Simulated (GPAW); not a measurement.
Entries from a set of simulations; values are calculated unless marked as measured.

## Work function of VI3 monolayer at several levels

The cell holds 8 atoms: 6 I and 2 V. Cell: a = 7.134 Å, b = 7.134 Å, c = 19.184 Å, α = 90.0°, β = 90.0°, γ = 120.0°. Vacuum lies along c.

```xyz
8
Lattice="7.1343 0.0000 0.0000 -3.5672 6.1785 0.0000 0.0000 0.0000 19.1840" Properties=species:S:1:pos:R:3
I     4.4967    0.0000    8.0000
I    -2.2484    3.8943    8.0000
I     1.3188    2.2842    8.0000
V     0.0000    4.1190    9.5920
V     3.5672    2.0595    9.5920
I     2.6376    0.0000   11.1840
I    -1.3188    2.2842   11.1840
I     2.2484    3.8943   11.1840
```

```
method                    : GPAW, PAW setups; slab in vacuum (and 2 further levels or steps)
program                   : GPAW 26.7.0
settings of one run       : mode pw, cutoff 400 eV, PBE, k mesh (6, 6), fermi-dirac smearing, smearing width 0.05 eV, nbands 160, dipole on, probe 5.8 Å, vac 8 Å, collinear spin, starting moments 0 0 0 1 1 0 0 0 μB
cost                      : 10 runs, 2.1 h in all on 1 thread of Arm Neoverse V2, shared host (the runs of this entry)
notes                     : One magnetic start was tried; another order may lie lower. The layer’s cell and atoms come from the relaxation; spin-orbit coupling and temperature are left out.
work function, both faces : 5.32 eV
dipole along the normal   : 0.0015 e Å, near the numerical noise
```

With plane waves and PBE the work function is 5.32 eV on the upper face and 5.32 eV on the lower. Over the sound runs of the table the upper face's work function spans 4.997 (lcao) to 5.689 eV (vdW-DF2).

[Logs are printed without paths, hosts, clocks, repeated set-up lines and the standing remarks that a program may print on its own settings, such as how far it seeks lower states.]

[Hosts, paths, dates, database ids (printed as entryN), source tags and the programs' standing remarks are cut or masked in the printed files.]
